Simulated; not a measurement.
# How fast states decay through Ba2AgBrO2

Wanted: the relaxed cell of Ba2AgBrO2, its band edges and its decay constants. It is built by putting Br for Cl, Ag for Cu in the Ba2CuClO2 structure of space group R-3m, with the volume rescaled by atomic radii. The parent structure comes from the Materials Project.

Calculated with an electronic-structure code; PBE DFT, plane waves, PAW files, in the first sound run; inputs show where later runs differ.

Most raw output is cut from this account.

The structure was built from a prototype and need not be the compound's stable phase.

## (1) Starting point

It takes space group R-3m (No. 166, trigonal). Conventional cell: a = 4.419 Å, b = 4.419 Å, c = 29.414 Å, α = 90.00°, β = 90.00°, γ = 120.00°. Ba has 3 O at 2.66 Å and 3 Br at 3.44 Å nearest. Nearest to Ag lie 2 O at 1.85 Å. Nearest to Br lie 6 Ba at 3.44 Å. O has 1 Ag at 1.85 Å and 3 Ba at 2.66 Å nearest. It derives from Ba2CuClO2. Br for Cl, Ag for Cu in the Ba2CuClO2 structure of space group R-3m. Farther neighbours and most contacts between anions are not listed.

Coordinates:

```cif
data_structure
_symmetry_space_group_name_H-M 'R-3m:H'
_symmetry_Int_Tables_number 166
_cell_length_a 4.4187
_cell_length_b 4.4187
_cell_length_c 29.4136
_cell_angle_alpha 90.000
_cell_angle_beta 90.000
_cell_angle_gamma 120.000
_cell_volume 497.35
loop_
_atom_site_label
_atom_site_type_symbol
_atom_site_symmetry_multiplicity
_atom_site_Wyckoff_symbol
_atom_site_fract_x
_atom_site_fract_y
_atom_site_fract_z
_atom_site_occupancy
Ba1 Ba 6 c 0.33333 0.66667 0.92153 1
Ag1 Ag 3 b 0.66667 0.33333 0.83333 1
Br1 Br 3 a 0.00000 0.00000 0.00000 1
O1 O 6 c 0.66667 0.33333 0.77032 1
```

## (2) Relaxing the new crystal

The substituted atoms don't fit the parent's cell, so cell and atoms relax together. A small smearing keeps the run stable in case the gap closes on the way.

File input.yaml:

```yaml
crystal:
  lattice:
    - [2.2093263057, 1.2755551373, 9.8045266748]
    - [-2.2093263057, 1.2755551373, 9.8045266748]
    - [0.0, -2.5511102747, 9.8045266748]
  atoms:
    - { symbol: Ba, position: [0.254866, 0.254866, 0.254866] }
    - { symbol: Ba, position: [0.745134, 0.745134, 0.745134] }
    - { symbol: Ag, position: [0.5, 0.5, 0.5] }
    - { symbol: Br, position: [0.0, 0.0, 0.0] }
    - { symbol: O, position: [0.436984, 0.436984, 0.436984] }
    - { symbol: O, position: [0.563016, 0.563016, 0.563016] }
kpoints:
  mp_grid: { grid: [6, 6, 6] }
scf:
  occupations: { method: gaussian, width: 0.03 }
hamiltonian:
  xc: pbe
output:
  forces: true
  stress: true
relax:
  f_tol: 0.02
  max_steps: 60
  cell: {}
```

On the command line:

```sh
> dft run input.yaml --threads 2 --pin off --max-ram 4096MiB --backend cpu --events-out ev --progress --plain --runs-dir out
```

Run time: 51 s. Hardware: 2 threads of Arm Neoverse V2, shared host; peak memory 0.5 GiB.

Relaxation path:

| step | energy less that of the first step (eV) | largest force component (eV/Å) | pressure (GPa) | volume (Å³) |
| --- | --- | --- | --- | --- |
| 1 | 0.0000 | 3.8838 | 2.97 | 165.78 |
| 2 | -0.2485 | 1.2726 | 4.41 | 156.85 |
| 3 | -0.6308 | 0.3272 | 0.52 | 164.61 |
| 4 | -0.6521 | 0.1180 | 0.19 | 165.10 |
| 5 | -0.6561 | 0.0096 | 0.05 | 165.45 |
| 6 | -0.6560 | 0.0105 | 0.01 | 165.65 |
| 7* | -0.6599 | 0.0079 | 0.04 | 165.65 |
| 8 | -0.6600 | 0.0014 | 0.01 | 165.82 |
| 9* | -0.6601 | 0.0013 | 0.01 | 165.82 |

Relaxation steps marked * repeat the geometry before them on a plane-wave basis chosen anew for their cell, so energy and pressure can jump there.

Forces are held to the 12 operations that the run works with; a distortion that breaks them can't arise in this run.

| conventional cell, symmetrised | before | after | change |
| --- | --- | --- | --- |
| a (Å) | 4.419 | 4.299 | -2.7 % |
| b (Å) | 4.419 | 4.299 | -2.7 % |
| c (Å) | 29.414 | 31.075 | +5.6 % |
| volume (Å³/atom) | 27.63 | 27.64 | +0.0 % |

The atoms that moved most (Å, as changes of fractional coordinates times the final cell):

| atom | dx | dy | dz | length |
| --- | --- | --- | --- | --- |
| O6 | 0.000 | 0.000 | 0.083 | 0.083 |
| O5 | 0.000 | 0.000 | -0.083 | 0.083 |

Numbers from this step:

```
free energy  : -23414.6697 eV
Fermi energy : 7.116 eV
pressure     : 0.009918 GPa
```

The largest force component on a free atom ends at 0.0013 eV/Å.

## (3) Band edges

The energy window and the wavevectors of the next steps follow from the band edges, so these are searched first, off the mesh as well.

File input.yaml:

```yaml
crystal:
  lattice:
    - [2.1497266707, 1.241145272, 10.3581799027]
    - [-2.1497266707, 1.241145272, 10.3581799027]
    - [0.0, -2.482290544, 10.3581799027]
  atoms:
    - { symbol: Ba, position: [0.2548580487, 0.2548580487, 0.2548580487] }
    - { symbol: Ba, position: [0.7451419513, 0.7451419513, 0.7451419513] }
    - { symbol: Ag, position: [0.5, 0.5, 0.5] }
    - { symbol: Br, position: [0.0, 0.0, 0.0] }
    - { symbol: O, position: [0.4343093341, 0.4343093341, 0.4343093341] }
    - { symbol: O, position: [0.5656906659, 0.5656906659, 0.5656906659] }
kpoints:
  mp_grid: { grid: [6, 6, 6] }
  band_path: { path: [VBM, CBM], npoints: 30 }
scf:
  occupations: { method: fixed }
hamiltonian:
  xc: pbe
output:
  eigenvalues: true
  write_potential: true
  write_density: true
  volumetric_format: npy
```

Wall time 27 s (2 threads); peak memory 0.46 GiB.

Numbers from this step:

| Property | Result |
| --- | --- |
| free energy | -23414.6696 eV |
| Fermi energy | 5.758 eV |
| gap on the k-mesh | 2.715 eV |
| gap on path | 2.709 eV, by band count; negative where bands overlap |
| direct gap on path | 3.235 eV |
| edge places on path | 0, 1.063 1/A along the path |

Electronic bands along the path, in eV, zero at the Fermi level (highest filled level under fixed occupations); v1 is the highest filled band, c1 the lowest empty one:

| point | v4 | v3 | v2 | v1 | c1 | c2 | c3 | c4 |
| --- | --- | --- | --- | --- | --- | --- | --- | --- |
| VBM | -1.03 | -0.60 | -0.12 | 0.01 | 3.29 | 4.01 | 4.92 | 5.06 |
| halfway | -1.06 | -1.03 | -0.31 | -0.18 | 3.20 | 4.68 | 4.86 | 5.29 |
| CBM | -1.24 | -1.24 | -0.55 | -0.55 | 2.72 | 4.26 | 5.00 | 5.32 |

The searched edges give 2.71 eV, against 2.72 eV on the mesh.

## (4) Complex bands

This step: PBE DFT, plane waves, PAW files; complex bands by layer matching along the plane's normal.

The same crystal is laid in a cell whose first two vectors span the (001) plane (indices of the standard conventional cell, whose axes can be ordered otherwise than in the bulk input). At fixed energy and wavevector in the plane the solver finds all kz, real and complex. A few wavevectors are listed, (0, 0), (-0.2812, 0.2812) and (-0.2812, 0.4375) in units of the plane's reciprocal vectors; the slowest state needn't be among them.

File input.yaml:

```yaml
crystal:
  lattice:
    - [4.299453341, 0.0, 0.0]
    - [2.149726671, 3.723435816, 0.0]
    - [2.149726671, 1.241145272, 10.358179903]
  atoms:
    - { symbol: Ba, position: [0.7451419513, 0.7451419513, 0.7645741461] }
    - { symbol: Ba, position: [0.2548580487, 0.2548580487, 0.2354258539] }
    - { symbol: Ag, position: [0.5, 0.5, 0.5] }
    - { symbol: Br, position: [0.0, 0.0, 0.0] }
    - { symbol: O, position: [0.5656906659, 0.5656906659, 0.3029280023] }
    - { symbol: O, position: [0.4343093341, 0.4343093341, 0.6970719977] }
kpoints:
  mp_grid: { grid: [6, 6, 6] }
scf:
  occupations: { method: fixed }
hamiltonian:
  xc: pbe
output:
  eigenvalues: true
  transmission:
    leads: [[0, 0]]
    kpoints: [[0.0, 0.0], [-0.2812, 0.2812], [-0.2812, 0.4375]]
    e_range: [-1.0, 3.71]
    de: 0.12
```

The job ended after 27 s (2 threads; peak memory 0.51 GiB; 41 s of CPU time).

This step gave:

| Item | Value |
| --- | --- |
| level to which the leads are filled | 1.358 eV from the Fermi level |
| decay constant at the filling level, zone centre | 0.3450 Å⁻¹ |
| decay constant at the filling level, slowest listed point | 0.345 Å⁻¹ |

K parallel (0, 0); values up to 1.5 1/Å, a degenerate pair printed once or twice; energies at which all values exceed this have no row. Table of Im kz of the slowest decaying states by energy, zero at the highest filled level on the SCF mesh:

| energy (eV) | decay 1 (Å⁻¹) | decay 2 (Å⁻¹) | decay 3 (Å⁻¹) | decay 4 (Å⁻¹) |
| --- | --- | --- | --- | --- |
| -1.00 | 0.165 | 0.321 | 0.703 | 0.993 |
| -0.76 | 0.174 | 0.354 | 0.726 | 0.966 |
| -0.64 | 0.139 | 0.366 | 0.735 | 0.953 |
| -0.40 | 0.143 | 0.384 | 0.751 | 0.926 |
| -0.28 | 0.242 | 0.390 | 0.758 | 0.912 |
| -0.04 | 0.343 | 0.397 | 0.770 | 0.885 |
| 0.08 | 0.377 | 0.399 | 0.775 | 0.872 |
| 0.32 | 0.399 | 0.431 | 0.782 | 0.846 |
| 0.44 | 0.397 | 0.452 | 0.785 | 0.833 |
| 0.68 | 0.391 | 0.489 | 0.790 | 0.808 |
| 0.92 | 0.380 | 0.518 | 0.784 | 0.792 |
| 1.04 | 0.373 | 0.530 | 0.772 | 0.792 |
| 1.28 | 0.355 | 0.552 | 0.748 | 0.791 |
| 1.40 | 0.345 | 0.561 | 0.736 | 0.790 |
| 1.64 | 0.320 | 0.578 | 0.712 | 0.787 |
| 1.76 | 0.306 | 0.584 | 0.700 | 0.784 |
| 2.00 | 0.271 | 0.596 | 0.676 | 0.779 |
| 2.24 | 0.226 | 0.605 | 0.650 | 0.772 |
| 2.36 | 0.198 | 0.608 | 0.637 | 0.769 |
| 2.60 | 0.116 | 0.609 | 0.614 | 0.761 |
| 2.72 | 0.594 | 0.615 | 0.757 | 0.924 |
| 2.96 | 0.562 | 0.617 | 0.747 | 0.915 |
| 3.08 | 0.544 | 0.617 | 0.743 | 0.912 |
| 3.32 | 0.0488 | 0.505 | 0.614 | 0.733 |
| 3.44 | 0.0606 | 0.482 | 0.612 | 0.728 |
| 3.68 | 0.0429 | 0.429 | 0.604 | 0.718 |

K parallel (-0.2812, 0.2812); values up to 1.5 1/Å, a degenerate pair printed once or twice; energies at which all values exceed this have no row. Table of Im kz of the slowest decaying states by energy, zero at the highest filled level on the SCF mesh:

| energy (eV) | decay 1 (Å⁻¹) | decay 2 (Å⁻¹) | decay 3 (Å⁻¹) | decay 4 (Å⁻¹) |
| --- | --- | --- | --- | --- |
| -1.00 | 0.266 | 0.824 | 0.925 | 1.34 |
| -0.76 | 0.211 | 0.291 | 0.786 | 0.928 |
| -0.52 | 0.266 | 0.286 | 0.314 | 0.742 |
| -0.28 | 0.263 | 0.357 | 0.378 | 0.693 |
| -0.04 | 0.0264 | 0.402 | 0.648 | 0.916 |
| 0.20 | 0.324 | 0.503 | 0.633 | 0.901 |
| 0.44 | 0.432 | 0.544 | 0.646 | 0.879 |
| 0.68 | 0.506 | 0.564 | 0.669 | 0.851 |
| 0.92 | 0.569 | 0.573 | 0.695 | 0.814 |
| 1.16 | 0.577 | 0.625 | 0.720 | 0.771 |
| 1.40 | 0.577 | 0.702 | 0.742 | 1.12 |
| 1.52 | 0.575 | 0.705 | 0.753 | 1.10 |
| 1.76 | 0.568 | 0.71 | 0.778 | 1.06 |
| 2.00 | 0.557 | 0.717 | 0.826 | 1.00 |
| 2.24 | 0.542 | 0.728 | 0.912 | 0.926 |
| 2.48 | 0.521 | 0.716 | 0.787 | 0.969 |
| 2.72 | 0.455 | 0.530 | 0.657 | 0.825 |
| 2.96 | 0.382 | 0.523 | 0.607 | 0.869 |
| 3.20 | 0.247 | 0.510 | 0.561 | 0.894 |
| 3.44 | 0.224 | 0.488 | 0.516 | 0.890 |
| 3.68 | 0.284 | 0.421 | 0.485 | 0.867 |

K parallel (-0.2812, 0.4375); values up to 1.5 1/Å, a degenerate pair printed once or twice; energies at which all values exceed this have no row. Im kz of the slowest decaying states against energy, zero at the highest filled level on the SCF mesh:

| energy (eV) | decay 1 (Å⁻¹) | decay 2 (Å⁻¹) | decay 3 (Å⁻¹) | decay 4 (Å⁻¹) |
| --- | --- | --- | --- | --- |
| -1.00 | 0.266 | 0.824 | 0.925 | 1.34 |
| -0.64 | 0.238 | 0.238 | 0.244 | 0.765 |
| -0.28 | 0.264 | 0.357 | 0.377 | 0.693 |
| -0.04 | 0.0264 | 0.402 | 0.402 | 0.648 |
| 0.32 | 0.385 | 0.527 | 0.527 | 0.637 |
| 0.68 | 0.506 | 0.564 | 0.564 | 0.669 |
| 1.04 | 0.575 | 0.575 | 0.597 | 0.707 |
| 1.40 | 0.577 | 0.577 | 0.702 | 0.703 |
| 1.64 | 0.572 | 0.572 | 0.707 | 0.707 |
| 2.00 | 0.557 | 0.558 | 0.717 | 0.717 |
| 2.36 | 0.532 | 0.532 | 0.733 | 0.733 |
| 2.72 | 0.456 | 0.530 | 0.657 | 0.657 |
| 2.96 | 0.382 | 0.523 | 0.607 | 0.607 |
| 3.32 | 0.501 | 0.538 | 0.538 | 0.895 |
| 3.68 | 0.284 | 0.421 | 0.485 | 0.485 |

At the listed wavevectors the last open channel is at -0.52 eV and the next at +2.72 eV on the grid, wider than the gap, since narrow bands can fall between grid energies. At +1.40 eV, the grid energy nearest the filling level (the middle of the gap on the SCF mesh), the slowest state at the listed wavevectors decays with κ = 0.345 Å⁻¹, its amplitude falling by e over 2.9 Å. Through 1 nm of this crystal that state's transmission falls by exp(−2 × 0.345 Å⁻¹ × 10 Å) = 0.0010.

## (5) Decay over the two-dimensional zone

The listed points could miss the slowest state, so one energy near mid-gap is solved on a mesh of 12×12.

input.yaml, as its differences from that of step 4:

```diff
@@ -20,6 +20,2 @@
   eigenvalues: true
-  transmission:
-    leads: [[0, 0]]
-    kpoints: [[0.0, 0.0], [-0.2812, 0.2812], [-0.2812, 0.4375]]
-    e_range: [-1.0, 3.71]
-    de: 0.12
+  transmission: { leads: [[0, 0]], kmesh: [12, 12], e_range: [1.35, 1.36], de: 0.05 }
```

The job ended after 20 s (2 threads; peak memory 0.55 GiB).

Numbers from this step:

```
least decay constant on the mesh : 0.3495 Å⁻¹
```

Slowest decay constant (1/Å; 0 where a channel is open) over k1 and k2. At 1.3500 eV from the Fermi level.

Values, 12 rows by 12 columns:
```
0.537 0.586 0.602 0.602 0.586 0.537 0.491 0.462 0.462 0.462 0.462 0.491
0.516 0.602 0.694 0.602 0.516 0.462 0.437 0.442 0.460 0.442 0.437 0.462
0.512 0.602 0.602 0.512 0.462 0.442 0.447 0.459 0.459 0.447 0.442 0.462
0.516 0.586 0.516 0.462 0.460 0.459 0.417 0.403 0.417 0.459 0.460 0.462
0.537 0.537 0.462 0.442 0.459 0.403 0.369 0.369 0.403 0.459 0.442 0.462
0.511 0.491 0.437 0.447 0.417 0.369 0.349 0.369 0.417 0.447 0.437 0.491
0.537 0.462 0.442 0.459 0.403 0.369 0.369 0.403 0.459 0.442 0.462 0.537
0.516 0.462 0.460 0.459 0.417 0.403 0.417 0.459 0.460 0.462 0.516 0.586
0.512 0.462 0.442 0.447 0.459 0.459 0.447 0.442 0.462 0.512 0.602 0.602
0.516 0.462 0.437 0.442 0.460 0.442 0.437 0.462 0.516 0.602 0.694 0.602
0.537 0.491 0.462 0.462 0.462 0.462 0.491 0.537 0.586 0.602 0.602 0.586
0.511 0.537 0.516 0.512 0.516 0.537 0.511 0.537 0.516 0.512 0.516 0.537
```
Columns: k1 (b1) from -0.5 to 0.417; rows upwards: k2 (b2) from -0.5 to 0.417.

The least value on the mesh is 0.349 Å⁻¹ at +1.35 eV. At that energy the listed points give about 0.349 Å⁻¹ by interpolation, so the mesh holds no clearly slower state.

## (6) Band edges at another level

This step: LDA DFT, plane waves, PAW files.

The edges again with LDA, at the same atoms.

File input.yaml:

```yaml
crystal:
  lattice:
    - [2.1497266707, 1.241145272, 10.3581799027]
    - [-2.1497266707, 1.241145272, 10.3581799027]
    - [0.0, -2.482290544, 10.3581799027]
  atoms:
    - { symbol: Ba, position: [0.2548580487, 0.2548580487, 0.2548580487] }
    - { symbol: Ba, position: [0.7451419513, 0.7451419513, 0.7451419513] }
    - { symbol: Ag, position: [0.5, 0.5, 0.5] }
    - { symbol: Br, position: [0.0, 0.0, 0.0] }
    - { symbol: O, position: [0.4343093341, 0.4343093341, 0.4343093341] }
    - { symbol: O, position: [0.5656906659, 0.5656906659, 0.5656906659] }
kpoints:
  mp_grid: { grid: [6, 6, 6] }
  band_path: { path: [VBM, CBM], npoints: 30 }
scf:
  occupations: { method: fixed }
hamiltonian:
  xc: lda
output:
  eigenvalues: true
```

Wall time 24 s (2 threads); peak memory 0.45 GiB.

Numbers from this step:

| Item | Value |
| --- | --- |
| free energy | -22828.3670 eV |
| Fermi energy | 5.374 eV |
| gap on the k-mesh | 2.544 eV |
| gap on path | 2.541 eV, by band count; negative where bands overlap |
| direct gap on path | 3.104 eV |
| edge places on path | 0, 1.071 1/A along the path |

The electronic bands at the labelled points (eV, zero at the Fermi level (highest filled level under fixed occupations); v1 is the highest filled band, c1 the lowest empty one):

| point | v4 | v3 | v2 | v1 | c1 | c2 | c3 | c4 |
| --- | --- | --- | --- | --- | --- | --- | --- | --- |
| VBM | -1.07 | -0.65 | -0.13 | 0.00 | 3.18 | 3.91 | 4.78 | 4.90 |
| halfway | -1.10 | -1.05 | -0.32 | -0.18 | 3.11 | 4.54 | 4.72 | 5.12 |
| CBM | -1.22 | -1.22 | -0.56 | -0.56 | 2.54 | 4.08 | 4.79 | 5.13 |

The searched edges give 2.54 eV, against 2.54 eV on the mesh.

## (7) Complex bands at another level

This step: LDA DFT, plane waves, PAW files; complex bands by layer matching along the plane's normal.

The complex bands at that level, over its own gap, at (0, 0) and (-0.276, 0.2812).

File input.yaml:

```yaml
crystal:
  lattice:
    - [4.299453341, 0.0, 0.0]
    - [2.149726671, 3.723435816, 0.0]
    - [2.149726671, 1.241145272, 10.358179903]
  atoms:
    - { symbol: Ba, position: [0.7451419513, 0.7451419513, 0.7645741461] }
    - { symbol: Ba, position: [0.2548580487, 0.2548580487, 0.2354258539] }
    - { symbol: Ag, position: [0.5, 0.5, 0.5] }
    - { symbol: Br, position: [0.0, 0.0, 0.0] }
    - { symbol: O, position: [0.5656906659, 0.5656906659, 0.3029280023] }
    - { symbol: O, position: [0.4343093341, 0.4343093341, 0.6970719977] }
kpoints:
  mp_grid: { grid: [6, 6, 6] }
scf:
  occupations: { method: fixed }
hamiltonian:
  xc: lda
output:
  eigenvalues: true
  transmission:
    leads: [[0, 0]]
    kpoints: [[0.0, 0.0], [-0.276, 0.2812]]
    e_range: [-1.0, 3.54]
    de: 0.11
```

Wall time 21 s (2 threads); peak memory 0.53 GiB; 33 s of CPU time.

This step gave:

```
level to which the leads are filled                       : 1.272 eV from the Fermi level
decay constant at the filling level, zone centre          : 0.3326 Å⁻¹
decay constant at the filling level, slowest listed point : 0.3326 Å⁻¹
```

K parallel (0, 0); values up to 1.5 1/Å, a degenerate pair printed once or twice; energies at which all values exceed this have no row. The Im kz of the slowest decaying states by energy, zero at the highest filled level on the SCF mesh:

| energy (eV) | decay 1 (Å⁻¹) | decay 2 (Å⁻¹) | decay 3 (Å⁻¹) | decay 4 (Å⁻¹) |
| --- | --- | --- | --- | --- |
| -1.00 | 0.152 | 0.320 | 0.695 | 0.974 |
| -0.78 | 0.165 | 0.348 | 0.714 | 0.951 |
| -0.56 | 0.367 | 0.729 | 0.926 | 1.03 |
| -0.34 | 0.196 | 0.380 | 0.741 | 0.902 |
| -0.12 | 0.309 | 0.387 | 0.751 | 0.878 |
| -0.01 | 0.345 | 0.389 | 0.755 | 0.866 |
| 0.10 | 0.376 | 0.389 | 0.759 | 0.854 |
| 0.32 | 0.388 | 0.424 | 0.765 | 0.831 |
| 0.54 | 0.382 | 0.462 | 0.769 | 0.807 |
| 0.76 | 0.373 | 0.492 | 0.771 | 0.785 |
| 0.98 | 0.360 | 0.518 | 0.763 | 0.772 |
| 1.20 | 0.343 | 0.539 | 0.741 | 0.771 |
| 1.53 | 0.309 | 0.564 | 0.708 | 0.767 |
| 1.75 | 0.280 | 0.577 | 0.685 | 0.763 |
| 1.97 | 0.243 | 0.587 | 0.662 | 0.758 |
| 2.19 | 0.195 | 0.596 | 0.638 | 0.752 |
| 2.41 | 0.122 | 0.602 | 0.613 | 0.745 |
| 2.63 | 0.585 | 0.606 | 0.738 | 0.913 |
| 2.85 | 0.555 | 0.608 | 0.730 | 0.904 |
| 3.07 | 0.521 | 0.607 | 0.721 | 0.896 |
| 3.29 | 0.041 | 0.481 | 0.605 | 0.712 |
| 3.51 | 0.432 | 0.599 | 0.702 | 0.889 |

K parallel (-0.276, 0.2812); values up to 1.5 1/Å, a degenerate pair printed once or twice; energies at which all values exceed this have no row. Im kz of the slowest decaying states against energy, zero at the highest filled level on the SCF mesh:

| energy (eV) | decay 1 (Å⁻¹) | decay 2 (Å⁻¹) | decay 3 (Å⁻¹) | decay 4 (Å⁻¹) |
| --- | --- | --- | --- | --- |
| -1.00 | 0.268 | 0.268 | 0.804 | 0.912 |
| -0.78 | 0.201 | 0.276 | 0.277 | 0.769 |
| -0.56 | 0.254 | 0.284 | 0.315 | 0.728 |
| -0.34 | 0.260 | 0.360 | 0.371 | 0.682 |
| -0.12 | 0.179 | 0.246 | 0.369 | 0.638 |
| -0.01 | 0.427 | 0.430 | 0.624 | 0.905 |
| 0.10 | 0.245 | 0.472 | 0.475 | 0.618 |
| 0.32 | 0.380 | 0.519 | 0.522 | 0.626 |
| 0.54 | 0.459 | 0.543 | 0.545 | 0.646 |
| 0.76 | 0.523 | 0.555 | 0.557 | 0.669 |
| 0.98 | 0.560 | 0.561 | 0.581 | 0.693 |
| 1.20 | 0.563 | 0.564 | 0.629 | 0.715 |
| 1.53 | 0.560 | 0.561 | 0.696 | 0.707 |
| 1.75 | 0.552 | 0.555 | 0.705 | 0.709 |
| 1.97 | 0.540 | 0.546 | 0.713 | 0.714 |
| 2.19 | 0.509 | 0.549 | 0.721 | 0.727 |
| 2.41 | 0.472 | 0.549 | 0.707 | 0.727 |
| 2.63 | 0.427 | 0.543 | 0.651 | 0.657 |
| 2.85 | 0.365 | 0.534 | 0.603 | 0.605 |
| 3.07 | 0.252 | 0.521 | 0.558 | 0.559 |
| 3.29 | 0.182 | 0.504 | 0.513 | 0.515 |
| 3.51 | 0.273 | 0.448 | 0.483 | 0.484 |

At the listed wavevectors the last open channel is at -0.01 eV and the next at +2.63 eV on the grid. At +1.31 eV, the grid energy nearest the filling level (the middle of the gap on the SCF mesh), the slowest state at the listed wavevectors decays with κ = 0.333 Å⁻¹, its amplitude falling by e over 3.0 Å; the first such run, plane (001), gave 0.345 Å⁻¹ over as many of its listed wavevectors.

[end of part 1 of 2]

[Logs are printed without paths, hosts, clocks, repeated set-up lines and the standing remarks that a program may print on its own settings, such as how far it seeks lower states.]

[Hosts, paths, dates, database ids (printed as entryN), source tags and the programs' standing remarks are cut or masked in the printed files.]
